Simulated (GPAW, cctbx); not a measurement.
# PbS under hydrostatic strain (PBE): the 111 structure factor

Question: how do the X-ray and electron structure factors of 111 follow the lattice constant, and does the bonding part keep its size?

PbS (Fm-3m, 8 atoms in the cube) is run at 7 fixed lattice constants; settings at the smallest: PBE, 600 eV, 7×7×7 k-points, Fermi–Dirac width 0.02 eV. All densities: GPAW, PBE, all-electron density rebuilt from PAW, static atoms, no spin–orbit coupling; “free” means superposed spherical PBE atoms. F and V are absolute values.

```
 a (Å)   d (Å)  F free (e)  F crystal (e)  ΔF (e)  V free (V)  V crystal (V)  Δρ at the bond midpoint (e/Å³)
5.7696  3.3311      243.96         243.13   -0.84       5.306          5.528                           +0.03
5.8598  3.3832      244.42         243.54   -0.88       5.104          5.334                           +0.03
6.0100  3.4699      245.16         244.19   -0.96       4.790          5.035                           +0.02
6.0881  3.5150      245.52         244.51   -1.01       4.637          4.891                           +0.02
6.1663  3.5601      245.88         244.82   -1.06       4.490          4.752                           +0.02
6.2504  3.6087      246.25         245.14   -1.11       4.340          4.610                           +0.02
```

**Problem.** Fit |V(111)| of the crystal against a and predict it at a = 5.9379 Å.

Take x = a − 6. Least squares by hand for |V| = A + B·x, n = 6: Σx = 0.14420, Σy = 30.1500, Σx² = 0.170958, Σxy = 0.4044. B = (nΣxy − ΣxΣy)/(nΣx² − (Σx)²) = -1.9119, A = (Σy − BΣx)/n = 5.0710. Residuals: +0.017, -0.005, -0.017, -0.012, -0.001, +0.018 V.

At x = -0.0621 the line gives 5.190 V.

A parabola through the same points has an x² coefficient of +0.5792 (r.m.s. residual 0.001, against 0.013 for the line) and gives 5.176 V.

The withheld run gives 5.176 V: the line misses by +0.014 and the parabola by 0.000 V, on a range of 0.918 V across the series. Its full row: a (Å) 5.9379, d (Å) 3.4282, F free (e) 244.81, F crystal (e) 243.88, ΔF (e) -0.93, V free (V) 4.937, V crystal (V) 5.176, Δρ at the bond midpoint (e/Å³) +0.02.

|V| falls by 0.115 V, or 2.3 %, for each per cent of expansion. The bonding part ΔF goes from -0.84 e at the smallest cell to -1.11 e at the largest, so it grows as the cell expands. In V it is worth +4.2 to +6.2 %.

Measured cost of this study's runs, whether or not they are used above (PbS), on shared hosts:

| program | run | level | atoms | k-mesh | cutoff | hardware | runs | wall time |
| --- | --- | --- | --- | --- | --- | --- | --- | --- |
| GPAW | SCF and density | PBE | 2 | 7×7×7 | 600 eV | 4 MPI ranks of Arm Neoverse N1 | 5 | 11 to 18 s each |
| cctbx | structure factors | – | – | – | – | 1 thread of Arm Neoverse N1 | 7 | 0.41 to 1 s each |
| GPAW | SCF and density | PBE | 2 | 6×6×6 | 600 eV | 4 MPI ranks of Arm Neoverse N1 | 2 | 9.4 to 9.5 s each |

Each time is that of one step. Some steps read the files of earlier runs, which need not all be listed here.

[Logs are printed without paths, hosts, clocks, repeated set-up lines and the standing remarks that a program may print on its own settings, such as how far it seeks lower states.]
